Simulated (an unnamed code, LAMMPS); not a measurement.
# A ladder of settings on amorphous polyacrylonitrile (as short chains C14N4H18) at 360 K (108 atoms), part 3 of 3

Aim: see how far forces, energy, pressure and gap of amorphous polyacrylonitrile (as short chains C14N4H18) at 360 K (108 atoms) move when the settings change, and what each change costs. A setting counts as converged where the r.m.s. difference of forces stays under 1 % of the r.m.s. force.

unnamed code; Kohn-Sham DFT, PBE+D4, PAW (set soft_2), plane waves.

The cell: 42 C, 12 N and 54 H. The network of contacts between molecules at the start is that of the classical potential that made the cell. The density was typed from a rule of thumb and may lie off the real one at this temperature. Sampling is at Γ alone, for a cell whose shortest periodic width is 10 Å.

So far. Step 6 (Support functions high): Forces differ from the reference by 6.5 meV/Å r.m.s., 0.67 % of their size, within a tolerance of 1 %; the energy by -3.7 meV/atom and the pressure by -0.036 GPa. It took 4.2 min and 19 cycles; the reference's time can't be set against it, since the two runs asked for unlike analyses. Step 7 (Norm-conserving potentials (1240 eV)): Forces differ from the reference by 10 meV/Å r.m.s., 1.1 % of their size; the pressure by -0.069 GPa.

## (10) What the reference run shows

The comparisons rest on this run, so its electronic structure is set out here.

Neighbours are counted within 1.34 Å (H-C), 1.85 Å (C-C), 1.62 Å (C-N).

Length of the force by element and coordination:

| element | coordination | atoms | mean length of the force (eV/Å) | spread | least | most |
| --- | --- | --- | --- | --- | --- | --- |
| C | all | 42 | 1.74 | 1.02 | 0.562 | 5.54 |
| C | 2 | 12 | 2.15 | 1.55 | 0.562 | 5.54 |
| C | 4 | 30 | 1.57 | 0.624 | 0.594 | 2.99 |
| H | all | 54 | 0.956 | 0.441 | 0.245 | 1.82 |
| N | all | 12 | 1.98 | 1.55 | 0.259 | 4.76 |

Intrinsic-atomic-orbital charges by element and coordination:

| element | coordination | atoms | mean charge (e) | spread | least | most |
| --- | --- | --- | --- | --- | --- | --- |
| C | all | 42 | -0.164 | 0.227 | -0.514 | 0.182 |
| C | 2 | 12 | 0.155 | 0.014 | 0.128 | 0.182 |
| C | 4 | 30 | -0.292 | 0.122 | -0.514 | -0.160 |
| H | all | 54 | 0.188 | 0.0214 | 0.154 | 0.236 |
| N | all | 12 | -0.269 | 0.0156 | -0.299 | -0.232 |

States in the cell by windows of 1 eV, zero at the Fermi level; the larger projections on atomic orbitals stand beside the total:

| from (eV) | to (eV) | total | C p | N p | H s | C s |
| --- | --- | --- | --- | --- | --- | --- |
| -18 | -17 | 6.1 | 1.6 | 0.1 | 0.7 | 2.8 |
| -17 | -16 | 10.6 | 2.8 | 0.1 | 1.4 | 5.6 |
| -16 | -15 | 6.7 | 2.0 | 0.0 | 0.9 | 3.5 |
| -15 | -14 | 3.2 | 0.9 | 0.0 | 0.6 | 1.6 |
| -14 | -13 | 8.6 | 2.3 | 0.0 | 1.9 | 4.2 |
| -13 | -12 | 6.8 | 2.6 | 0.0 | 1.3 | 2.6 |
| -12 | -11 | 14.4 | 6.3 | 0.0 | 2.8 | 4.8 |
| -11 | -10 | 3.6 | 1.3 | 0.0 | 1.0 | 1.2 |
| -10 | -9 | 11.5 | 8.0 | 0.1 | 2.0 | 1.0 |
| -9 | -8 | 15.4 | 11.0 | 0.2 | 2.5 | 1.1 |
| -8 | -7 | 13.9 | 10.1 | 0.4 | 2.5 | 0.7 |
| -7 | -6 | 26.1 | 18.1 | 1.5 | 5.0 | 1.0 |
| -6 | -5 | 32.8 | 17.6 | 5.4 | 7.0 | 1.0 |
| -5 | -4 | 53.3 | 22.4 | 18.9 | 6.9 | 0.6 |
| -4 | -3 | 42.7 | 20.8 | 14.7 | 5.8 | 0.3 |
| -3 | -2 | 2.2 | 1.1 | 0.6 | 0.5 | 0.0 |
| -2 | 2 | 0.0 | 0.0 | 0.0 | 0.0 | 0.0 |
| 2 | 3 | 5.3 | 2.1 | 1.7 | 0.7 | 0.4 |
| 3 | 4 | 34.4 | 14.8 | 11.6 | 3.1 | 2.0 |
| 4 | 5 | 23.4 | 7.7 | 4.4 | 4.4 | 1.8 |

Between -19 and -18 eV lie 24 more states.

The levels nearest the highest filled one (over half full), pooled over k-points and spins:

| level less the highest filled one (eV) | occupation |
| --- | --- |
| -0.406 | 2 |
| -0.360 | 2 |
| -0.308 | 2 |
| -0.211 | 2 |
| -0.188 | 2 |
| 0 | 2 |
| 5.70 | 0 |
| 5.85 | 0 |
| 5.86 | 0 |
| 5.97 | 0 |
| 6.02 | 0 |
| 6.13 | 0 |

Valence density in the ac plane at fractional y = 0.399, with atoms of H and C and N within 0.2 Å of it. It is the smooth field of the valence electrons, not physical close to the nuclei.

Values in e/Å³, 13 rows by 16 columns, each cell a mean:
```
1.0 0.9 0.2 0.1 0.1 0.0 0.0 0.0 0.0 0.0 0.2 0.2 0.0 0.0 0.0 0.2
0.7 1.3 0.3 0.1 0.0 0.0 0.2 0.7 0.2 0.1 0.0 0.0 0.0 0.1 0.1 0.2
0.3 0.7 0.2 0.0 0.0 0.0 0.5 1.7 1.2 1.0 0.2 0.0 0.0 0.1 0.1 0.1
0.0 0.1 0.1 0.1 0.1 0.0 0.3 1.5 1.3 0.6 0.1 0.0 0.0 0.0 0.0 0.0
0.0 0.4 1.7 1.3 0.4 0.1 0.1 0.4 0.2 0.1 0.0 0.0 0.1 0.3 0.5 0.1
0.1 0.7 2.6 1.9 0.5 0.1 0.0 0.0 0.1 0.3 0.4 0.4 0.5 1.2 1.2 0.2
0.1 0.1 0.2 0.2 0.1 0.0 0.0 0.0 0.6 2.6 2.8 1.9 1.6 1.6 1.3 0.3
0.3 0.1 0.0 0.0 0.0 0.0 0.0 0.0 0.3 1.2 1.2 0.8 0.5 0.4 0.5 0.4
0.2 0.0 0.0 0.0 0.0 0.0 0.0 0.0 0.0 0.1 0.1 0.1 0.0 0.0 0.1 0.1
0.1 0.0 0.0 0.0 0.0 0.1 0.1 0.0 0.0 0.0 0.1 0.1 0.0 0.0 0.0 0.0
1.1 0.5 0.1 0.0 0.0 0.1 0.1 0.1 0.0 0.1 0.8 0.7 0.2 0.0 0.0 0.3
2.5 1.4 0.2 0.0 0.0 0.1 0.1 0.1 0.0 0.2 1.3 1.3 0.4 0.1 0.1 0.6
1.8 1.3 0.2 0.0 0.0 0.0 0.0 0.0 0.0 0.1 1.0 1.0 0.2 0.0 0.0 0.5
```
Columns run along a (10.3 Å), rows up along c (10.3 Å). Atoms in or near the plane, at fractional coordinates: H at (0.68, 0.01), C at (0.86, 0.50), C at (0.72, 0.48), N at (0.60, 0.47), C at (0.04, 0.03), H at (0.88, 0.61), H at (0.08, 0.83), C at (0.49, 0.75), N at (0.16, 0.59), H at (0.45, 0.84), H at (0.59, 0.77).

Electrostatic potential energy in the ac plane at fractional y = 0.399, with atoms of H and C and N within 0.2 Å of it. With pseudopotentials it is smooth inside the atoms' cores, unlike the true potential.

Ten even steps from '0' (-49 eV) to '9' (6 eV), each cell a mean:
```
64689999999999999997799999998
86689999999999999999999999999
86679999999987999999999999999
86259999999842799999999998999
98579999999974367579999999999
99999999999961024279999999999
99999999999973148899999999999
99998899999987789999999999999
99962268899999999999999984699
99940037899999999999999972599
99962268999999999888778733689
99998899999999996224104400389
99999999999999983001003511589
99999999999999996336447877889
88999999999999999999989999999
99999999999999999999999999999
99999999999999999999999999999
99999999999999999999999999999
99999999999999999999999999999
66899999999999999986789999999
21599999999999999972269999997
32589999999999999961168999998
10279999999999999985589999997
00169999999999999982389999997
```
Columns run along a (10.3 Å; values clipped at the 3rd and 97th percentile), rows up along c (10.3 Å). Atoms in or near the plane, at fractional coordinates: H at (0.68, 0.01), C at (0.86, 0.50), C at (0.72, 0.48), N at (0.60, 0.47), C at (0.04, 0.03), H at (0.88, 0.61), H at (0.08, 0.83), C at (0.49, 0.75), N at (0.16, 0.59), H at (0.45, 0.84), H at (0.59, 0.77).

Mean intrinsic-atomic-orbital charges: C -0.16, H +0.19, N -0.27 e.

## (11) Distances and neighbours

These statistics describe the geometry on which the runs were made.

Density 1.09 g/cm³, 10.25 Å³ an atom.

g(r), total and by pair (bins of 0.2 Å):

| r (Å) | total | H-H | H-C | H-N | C-C | C-N | N-N |
| --- | --- | --- | --- | --- | --- | --- | --- |
| 1.00 | 2.02 | 0.00 | 5.20 | 0.00 | 0.00 | 0.00 | 0.00 |
| 1.20 | 2.02 | 0.00 | 3.48 | 0.00 | 0.00 | 7.74 | 0.00 |
| 1.40 | 0.56 | 0.00 | 0.00 | 0.00 | 3.73 | 0.00 | 0.00 |
| 1.60 | 0.84 | 0.44 | 0.00 | 0.00 | 4.82 | 0.00 | 0.00 |
| 1.80 | 0.62 | 2.48 | 0.00 | 0.00 | 0.00 | 0.00 | 0.00 |
| 2.00 | 0.65 | 0.45 | 1.40 | 0.00 | 0.00 | 0.00 | 0.00 |
| 2.20 | 1.44 | 1.16 | 2.92 | 0.14 | 0.00 | 0.00 | 0.00 |
| 2.40 | 0.93 | 1.79 | 0.36 | 0.57 | 1.84 | 0.00 | 0.00 |
| 2.60 | 1.43 | 1.34 | 1.20 | 1.90 | 1.89 | 1.52 | 0.00 |
| 2.80 | 0.81 | 0.84 | 1.17 | 1.19 | 0.07 | 0.00 | 0.00 |
| 3.00 | 1.00 | 1.34 | 1.05 | 1.29 | 0.55 | 0.18 | 0.71 |
| 3.20 | 0.90 | 0.81 | 0.68 | 2.01 | 0.69 | 1.26 | 0.00 |
| 3.40 | 1.02 | 0.79 | 1.05 | 1.00 | 0.44 | 2.54 | 1.03 |
| 3.60 | 0.93 | 0.85 | 0.83 | 1.37 | 0.42 | 1.90 | 0.96 |
| 3.80 | 0.94 | 0.81 | 0.82 | 1.08 | 1.09 | 1.27 | 2.12 |
| 4.00 | 0.88 | 0.66 | 0.93 | 0.98 | 0.82 | 1.31 | 0.37 |
| 4.20 | 0.98 | 0.93 | 1.00 | 1.12 | 0.68 | 1.25 | 2.42 |
| 4.40 | 0.98 | 0.83 | 0.91 | 1.25 | 1.03 | 1.31 | 0.93 |
| 4.60 | 1.02 | 1.14 | 0.89 | 0.83 | 1.27 | 1.16 | 0.57 |
| 4.80 | 0.89 | 0.93 | 0.87 | 0.89 | 0.91 | 0.87 | 0.53 |
| 5.00 | 0.99 | 1.11 | 0.96 | 1.05 | 0.88 | 0.90 | 0.97 |

Bonds by pair of elements; cutoffs follow the first minimum of g(r), held within bounds set by covalent radii, and pairs that aren't listed don't count as bonded:

| pair A-B | cutoff (Å) | bonds | mean length (Å) | spread (Å) | shortest (Å) | B about A | A about B |
| --- | --- | --- | --- | --- | --- | --- | --- |
| H-C | 1.34 | 54 | 1.10 | 0.027 | 1.05 | 1 | 1.29 |
| C-C | 1.85 | 39 | 1.51 | 0.043 | 1.42 | 1.86 | 1.86 |
| C-N | 1.62 | 12 | 1.16 | 0.022 | 1.12 | 0.286 | 1 |

How many atoms have how many bonded neighbours:

| element | mean | 1 | 2 | 4 |
| --- | --- | --- | --- | --- |
| C | 3.43 | 0 | 12 | 30 |
| H | 1 | 54 | 0 | 0 |
| N | 1 | 12 | 0 | 0 |

Bond angles, per cent of each kind in bins of 5°:

| angle (°) | C-C-H | C-C-C | H-C-H | C-C-N |
| --- | --- | --- | --- | --- |
| 95–100 | 4.9 | 0.0 | 3.3 | 0.0 |
| 100–105 | 19.6 | 0.0 | 36.7 | 0.0 |
| 105–110 | 34.3 | 33.3 | 40.0 | 0.0 |
| 110–115 | 27.5 | 45.8 | 13.3 | 0.0 |
| 115–120 | 13.7 | 18.8 | 6.7 | 0.0 |
| 120–125 | 0.0 | 0.0 | 0.0 | 0.0 |
| 125–130 | 0.0 | 2.1 | 0.0 | 0.0 |
| 130–135 | 0.0 | 0.0 | 0.0 | 0.0 |
| 135–140 | 0.0 | 0.0 | 0.0 | 0.0 |
| 140–145 | 0.0 | 0.0 | 0.0 | 0.0 |
| 145–150 | 0.0 | 0.0 | 0.0 | 0.0 |
| 150–155 | 0.0 | 0.0 | 0.0 | 0.0 |
| 155–160 | 0.0 | 0.0 | 0.0 | 0.0 |
| 160–165 | 0.0 | 0.0 | 0.0 | 8.3 |
| 165–170 | 0.0 | 0.0 | 0.0 | 25.0 |
| 170–175 | 0.0 | 0.0 | 0.0 | 33.3 |
| 175–180 | 0.0 | 0.0 | 0.0 | 33.3 |

Bond angles (no mean is given where the spread exceeds 20°):

| angle | count | mean (°) | spread (°) |
| --- | --- | --- | --- |
| C-C-H | 102 | 109 | 5.3 |
| C-C-C | 48 | 112 | 4.1 |
| H-C-H | 30 | 107 | 4.8 |
| C-C-N | 12 | 172 | 4.1 |

Bond length by coordination (bonds to H left out):

| element | coordination | atoms | mean bond length (Å) |
| --- | --- | --- | --- |
| C | 2 | 12 | 1.32 |
| C | 4 | 30 | 1.52 |

By these cutoffs 71 % of C atoms have 4, all H atoms have 1 and all N atoms have 1 bonded neighbour. The C-C-H angle averages 109° with a spread of 5°.

The surroundings of C4, which bears the longest force, nearest first, numbered as they follow in the input and with coordinates relative to it.

| atom | x | y | z | distance (Å) | bonds | intrinsic-atomic-orbital charge (e) | Fx | Fy | Fz (eV/Å) |
| --- | --- | --- | --- | --- | --- | --- | --- | --- | --- |
| C4 | 0.00 | 0.00 | 0.00 | 0.00 | 2 | 0.16 | -3.11 | 2.71 | -3.69 |
| N5 | 0.80 | -0.44 | 0.66 | 1.13 | 1 | -0.27 | 2.95 | -2.04 | 2.89 |
| C3 | -0.84 | 0.76 | -0.97 | 1.49 | 4 | -0.17 | 0.70 | -0.72 | -0.32 |
| H24 | -1.11 | 0.03 | -1.78 | 2.10 | 1 | 0.19 | 0.30 | 0.35 | 0.23 |
| C6 | -2.09 | 1.26 | -0.32 | 2.46 | 4 | -0.26 | -0.91 | 0.34 | 1.04 |
| C2 | -0.09 | 2.04 | -1.55 | 2.56 | 4 | -0.30 | -0.73 | -0.71 | -1.03 |
| H22 | 0.68 | 2.32 | -0.87 | 2.57 | 1 | 0.19 | 0.53 | 0.35 | 0.66 |
| H26 | -1.71 | 2.14 | 0.24 | 2.75 | 1 | 0.17 | -0.98 | -0.57 | 0.18 |
| H25 | -2.69 | 0.55 | 0.34 | 2.77 | 1 | 0.17 | 1.54 | 0.73 | -0.23 |
| H100 | 0.29 | 2.08 | 2.07 | 2.95 | 1 | 0.17 | 0.54 | 0.90 | 1.40 |

The column of bonds counts only the pairs H-C within 1.34 Å, C-C within 1.85 Å, C-N within 1.62 Å; other neighbours, such as metal atoms beside each other in a compound, aren't counted, and periodic images can show an atom twice.

## (12) What came out

```json
{
  "free energy per atom": "-148.2027 eV/atom",
  "pressure": "1.227 GPa",
  "r.m.s. force component": "0.9715 eV/Å",
  "gap (highest filled to lowest empty level)": "5.701 eV",
  "wall time of the 5 DFT runs": "7.1 min"
}
```

What this shows: No finished run tests a higher cutoff or a denser k-mesh on its own, so convergence there is open. Of the numerical variants, support functions high (0.67 %) stays within 1 % of the reference. Among the changes of functional, dispersion, potentials or spin set against this reference, functional PBE0+D4 moves the forces most, by 428 meV/Å r.m.s. (44 %). At 108 atoms the run with support functions high takes roughly 22 times the time of plane waves (whose run also made extra analyses, so the like-for-like ratio is larger), in 19 SCF cycles against 10. Differences between support functions and plane waves include what basis error the plane-wave run still has. The gap changes by +2.26 eV with PBE0 (besides, the parameters of the dispersion term change with the functional).

Between filled and empty levels lie 5.70 eV (at Γ alone); a semilocal functional tends to put such gaps too low. In a disordered cell it changes from sample to sample, and tail or defect levels can set it. With the cutoffs above, 71 % of C atoms have 4, all H atoms have 1 and all N atoms have 1 bonded neighbour.

**Limits.** The force components of 0.97 eV/Å r.m.s. come partly from thermal motion and partly from the difference between the classical potential and DFT, above all in bond lengths inside molecules. The pressure of a single frame lacks the kinetic term.

[Logs are printed without paths, hosts, clocks, repeated set-up lines and the standing remarks that a program may print on its own settings, such as how far it seeks lower states.]

[Hosts, paths, dates, database ids (printed as entryN), source tags and the programs' standing remarks are cut or masked in the printed files.]
